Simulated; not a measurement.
# Phonon-limited resistivity of Ti-Pt-Pt-Ti stack of (100) layers, part 4 of 4

Question: is the lattice of Ti-Pt-Pt-Ti stack of (100) layers stable, and if so, what are its coupling constant and resistivity?

DFT PBEsol, scalar-relativistic, plane waves, PAW; PAW set soft_1.

So far, coupling constant λ: step 6 (resistivity: q 2×2×1, k 6×6×1, scattering 12×12×1) 0.406; step 7 (k-mesh 9×9×1, q mesh 3×3×1, other occupations) 0.556. Also log mean phonon energy ħω_log (meV): step 6 18.9; step 7 13.8.

### Step 9. Coupling and resistivity: scattering mesh 20×20×1

The next rung changes the scattering mesh, which samples the Fermi surface.

File input.yaml:

```yaml
crystal:
  lattice:
    - [2.7227743583, 0.0, 0.0]
    - [0.0, 2.7227743583, 0.0]
    - [0.0, 0.0, 35.5600002624]
  atoms:
    - { symbol: Ti, position: [0.0, 0.0, 0.1547313217] }
    - { symbol: Pt, position: [0.5, 0.5, 0.2071222835] }
    - { symbol: Pt, position: [0.0, 0.0, 0.2675683767] }
    - { symbol: Ti, position: [0.5, 0.5, 0.3199593385] }
  periodic: [true, true, false]
kpoints:
  mp_grid: { grid: [9, 9, 1] }
hamiltonian:
  xc: pbesol
  pseudopotentials: { kind: paw, paw: { folder: soft_1 }, xc_functional: pbe }
scf:
  occupations: { method: methfessel_paxton, width: 0.2 }
output:
  eigenvalues: true
phonons:
  method: dfpt
  qmesh: [3, 3, 1]
  temperatures: { t_max: 1000, t_step: 50 }
  qpath:
    path: [[0.0, 0.0, 0.0], [0.0, 0.5, 0.0], [0.5, 0.5, 0.0], [0.0, 0.0, 0.0]]
    npoints: 10
  electrical_resistivity:
    mesh: [20, 20, 1]
    temperatures: [20.0, 50.0, 77.0, 100.0, 150.0, 200.0, 300.0, 400.0, 600.0, 800.0]
  superconductivity: { mesh: [20, 20, 1] }
```

Run with:

```console
> dft run input.yaml --threads 4 --pin off --max-ram 12288MiB --backend cpu --events-out ev --progress --plain --runs-dir out
```

Numbers of over 12 decimals in the logs are rounded to 6 here.

The log of the run:

```text
[...]
Crystal: 4 atoms, lattice volume = 263.624 Å³
Basis set: ecut = 420 eV, 5251 PW (Γ), exchange–correlation on 40×40×480 points (8 copies of the dense FFT grid, shifted against one another)
Bands: 36, of which v1, the nominal top of the filled ones, is band 30 counted from 1 (29 counted from 0)
Symmetry: 16 space group operations
k-points: 15 of 81 (irreducible under 8 space group operations)
[...]
0.13      1.305         1.331         1.167         1.179         2.192         2.179          2.180
      0.14      1.082         1.102         0.957         0.975         1.948         1.945          1.940
      0.16      0.707         0.720         0.616         0.642         1.527         1.539          1.526
      0.20      0.230         0.234         0.201         0.230         0.912         0.945          0.922
[...]
vibrations of 9 cells: unjudged by the run; compare a larger repeat
[...]
[key lines of the parts left out:]
SCF converged after 14 iterations
Free energy (F): -29718.472280 eV
Fermi energy:    -4.592374 eV
```

The job ended after 9.5 min (4 threads of Arm Neoverse V1, shared host; peak memory 3.9 GiB; 37 min of CPU time).

This step gave:

| Item | Value |
| --- | --- |
| sheet resistance 300K | 246.6 Ω/square, mean in the plane |
| resistivity at 300 K | 87.68 μΩ cm, mean of the axes, of the whole cell with its vacuum |
| coupling constant λ | 0.5096 |
| density of states at the Fermi level | 2.347 states/eV a spin and cell |
| log mean phonon energy ħω_log | 13.94 meV |
| transport coupling constant λ_tr | 0.6322, 0.6322, 0 (xx, yy, zz) |
| Drude plasma energy | 2.709, 2.709, 0 eV (xx, yy, zz), of the whole cell with its vacuum |
| second-moment phonon energy ħω₂ | 16.39 meV |

By its own test the run is not converged in the mesh. λ = 0.510 and 247 Ω per square at 300 K, against 0.556 and 204 in the run with q 3×3×1, k 9×9×1, scattering 12×12×1 (-8.4 % and +20.8 %). By the run's own test λ moves by 10 % between its two finest scattering meshes.

### Step 10. Resistivity: q 3×3×1, k 12×12×1, scattering 16×16×1

The next rung changes the k mesh of the density and its response; the scattering mesh, which samples the Fermi surface.

input.yaml, as its differences from that of step 9:

```diff
@@ -12,3 +12,3 @@
 kpoints:
-  mp_grid: { grid: [9, 9, 1] }
+  mp_grid: { grid: [12, 12, 1] }
 hamiltonian:
@@ -28,4 +28,4 @@
   electrical_resistivity:
-    mesh: [20, 20, 1]
+    mesh: [16, 16, 1]
     temperatures: [20.0, 50.0, 77.0, 100.0, 150.0, 200.0, 300.0, 400.0, 600.0, 800.0]
-  superconductivity: { mesh: [20, 20, 1] }
+  superconductivity: { mesh: [16, 16, 1] }
```

The log of the run:

```text
[...]
Crystal: 4 atoms, lattice volume = 263.624 Å³
Basis set: ecut = 420 eV, 5251 PW (Γ), exchange–correlation on 40×40×480 points (8 copies of the dense FFT grid, shifted against one another)
Bands: 36, of which v1, the nominal top of the filled ones, is band 30 counted from 1 (29 counted from 0)
Symmetry: 16 space group operations
k-points: 28 of 144 (irreducible under 8 space group operations)
[...]
0.13      1.245         1.270         1.110         1.132         2.306         2.318          2.319
      0.14      1.030         1.050         0.909         0.934         2.068         2.085          2.082
      0.16      0.671         0.682         0.583         0.612         1.654         1.679          1.670
      0.20      0.215         0.219         0.189         0.216         1.039         1.076          1.060
[...]
vibrations of 9 cells: unjudged by the run; compare a larger repeat
[...]
[key lines of the parts left out:]
SCF converged after 15 iterations
Free energy (F): -29718.462900 eV
Fermi energy:    -4.592109 eV
```

The job ended after 15 min (4 threads; peak memory 3.9 GiB).

Numbers from this step:

| Item | Value |
| --- | --- |
| zero point energy | 0.1071 eV/cell |
| highest frequency, solved or plainly interpolated | 246.8 cm⁻¹ |
| sheet resistance 300K | 275.8 Ω/square, mean in the plane |
| resistivity at 300 K | 98.07 μΩ cm, mean of the axes, of the whole cell with its vacuum |
| coupling constant λ | 0.5073 |
| density of states at the Fermi level | 2.413 states/eV a spin and cell |
| log mean phonon energy ħω_log | 13.6 meV |
| transport coupling constant λ_tr | 0.6398, 0.6398, 0 (xx, yy, zz) |
| Drude plasma energy | 2.543, 2.543, 0 eV (xx, yy, zz), of the whole cell with its vacuum |
| second-moment phonon energy ħω₂ | 16.18 meV |

Solved on the 3×3×1 mesh alone; all other wavevectors are interpolated. The phonon branches at the labelled points (cm⁻¹):

```
  point  branch 1  branch 2  branch 3  branch 4  branch 9  branch 10  branch 11  branch 12
      Γ         0         0         0        52       146        146        214        245
halfway        46        58        67        80       162        163        239        241
      X        71        71        93        93       205        205        239        239
halfway        96        96       105       105       214        214        241        241
      M        98        98       111       111       244        244        247        247
halfway        69        82        94       113       186        191        236        238
      Γ         0         0         0        52       146        146        214        245
```

Some states were left unconverged by the eigensolver. By its own test the run is not converged in the mesh. λ = 0.507 and 276 Ω per square at 300 K, against 0.556 and 204 in the run with q 3×3×1, k 9×9×1, scattering 12×12×1 (-8.8 % and +35.1 %). The run's own test puts 40 % between its two finest meshes on the component of the resistivity at 300 K that moves most, more than that change. By the run's own test λ moves by 27 % between its two finest scattering meshes.

### Step 11. The ladder

Times are for 4 threads of Arm Neoverse V1, shared host. The series side by side:

```
no.                                     run  sheet resistance 300K (Ω/square, mean in the plane)  coupling constant λ  log mean phonon energy ħω_log (meV)     time  memory (GiB)
  1    q 2×2×1, k 6×6×1, scattering 12×12×1                                                153.4                0.406                                18.95  3.4 min           2.6
  2    q 3×3×1, k 9×9×1, scattering 12×12×1                                                204.2               0.5561                                13.84  9.3 min           3.9
  3    q 3×3×1, k 9×9×1, scattering 20×20×1                                                246.6               0.5096                                13.94  9.5 min           3.9
  4  q 3×3×1, k 12×12×1, scattering 16×16×1                                                275.8               0.5073                                 13.6   15 min           3.9
```

The runs together, line α²F. Table of Eliashberg function α²F, α²F by phonon energy; read off at these points:

```
phonon energy (meV)  q 2×2×1, k 6×6×1, scattering 12×12×1  q 3×3×1, k 9×9×1, scattering 12×12×1  q 3×3×1, k 9×9×1, scattering 20×20×1  q 3×3×1, k 12×12×1, scattering 16×16×1
                2.0                                2.6e-4                                6.0e-4                                9.0e-4                                  6.9e-4
                4.0                               0.00181                               0.00367                               0.00441                                 0.00696
                6.0                               0.00555                                0.0168                                0.0108                                  0.0133
                8.0                                0.0170                                0.0461                                0.0384                                  0.0416
               10.0                                0.0368                                 0.166                                 0.202                                   0.287
               10.8                                0.0524                                 0.433                                 0.401                                   0.422
               11.1                                0.0594                                 0.450                                 0.431                                   0.430
               12.0                                0.0679                                 0.497                                 0.386                                   0.376
               12.3                                0.0668                                 0.502                                 0.347                                   0.250
               13.7                                0.0917                                 0.504                                 0.480                                   0.448
               14.0                                 0.124                                 0.546                                 0.490                                   0.351
               16.0                                 0.122                                 0.118                                 0.122                                   0.145
               16.5                                 0.557                                 0.238                                 0.190                                   0.257
               18.0                                 0.179                                 0.175                                 0.171                                   0.168
               20.0                                 0.146                                 0.108                                0.0906                                  0.0834
               22.0                                 0.196                                0.0694                                0.0699                                  0.0640
               22.4                                 0.254                                0.0548                                0.0591                                  0.0511
               23.2                                 0.252                                0.0411                                0.0398                                  0.0370
               24.0                                 0.197                                0.0435                                0.0425                                  0.0388
               26.0                                 0.230                                0.0461                                0.0519                                  0.0373
               26.6                                 0.456                                0.0261                                0.0242                                  0.0205
               28.0                                 0.109                                0.0700                                0.0595                                  0.0410
               30.0                                 0.104                                0.0987                                 0.101                                   0.102
               32.0                                 0.126                                 0.197                                 0.209                                   0.175
               33.7                                 0.232                                0.0518                                0.0556                                  0.0583
               34.0                                 0.202                                0.0397                                0.0460                                  0.0521
```

### Step 12. Results

```
run                                             : PBEsol, q 3×3×1, k 12×12×1, scattering 16×16×1
coupling constant λ                             : 0.507
log mean phonon energy ħω_log                   : 13.6 meV
states at the Fermi level                       : 2.41 states/eV/spin/cell
sheet resistance at 300 K                       : 276 Ω per square
change between its two finest scattering meshes : λ 27 %, resistivity at 300 K 40 %
time of that run                                : 15 min
```

On the last rung that gave a resistivity at the base settings (q 3×3×1, k 12×12×1, scattering 16×16×1), Ti-Pt-Pt-Ti stack of (100) layers has λ = 0.51 and a phonon-limited sheet resistance of 276 Ω per square at 300 K. Across the runs of step 11 the sheet resistance 300K runs from 153 Ω/square, mean in the plane (q 2×2×1, k 6×6×1, scattering 12×12×1) to 276 Ω/square, mean in the plane (q 3×3×1, k 12×12×1, scattering 16×16×1), while the wall time spans a factor of 4.3. The coupling is moderate (λ = 0.51), so phonons raise the electrons' mass at the Fermi surface by about 51 %, if this value holds on finer meshes. By the run's own test λ moves by 27 % between the two scattering meshes. Values of ρ(T) under 50 K rest on the softest modes, mostly interpolated ones, and are the least sure of the table. The high-temperature form ρ = 2π k_B T λ_tr/(ħ ε₀ ω_p²) gives 119 μΩ cm along x at 300 K, against 98.1 from the Boltzmann equation. By their share in the modes' patterns, Ti atoms take 61 % of λ. The three lowest branches give 47 % of λ. By the run's own test, which takes the component that moves most, the resistivity at 300 K moves by 40 % between its two finest scattering meshes, so it is not converged. In the run quoted no mode is imaginary at the wavevectors of the 3×3×1 mesh; wavevectors off that mesh are interpolated. Only scattering by harmonic phonons counts; impurities, grain boundaries and thermal expansion are left out. The resistivity belongs to the whole cell, vacuum included; the sheet resistance is the quantity that does not depend on the vacuum. Spin–orbit coupling, left out here, matters for Pt. The phonon runs are not spin-polarised. The PAW files were made for PBE; under other functionals the run regenerates their frozen core. The c of the given cell is the typed one; the program laid its own vacuum and ran the layer in a cell 35.6 Å high. The structure was built by hand as an ordered model, and its stability against other phases was not tested.

[Logs are printed without paths, hosts, clocks, repeated set-up lines and the standing remarks that a program may print on its own settings, such as how far it seeks lower states.]

[Hosts, paths, dates, database ids (printed as entryN), source tags and the programs' standing remarks are cut or masked in the printed files.]
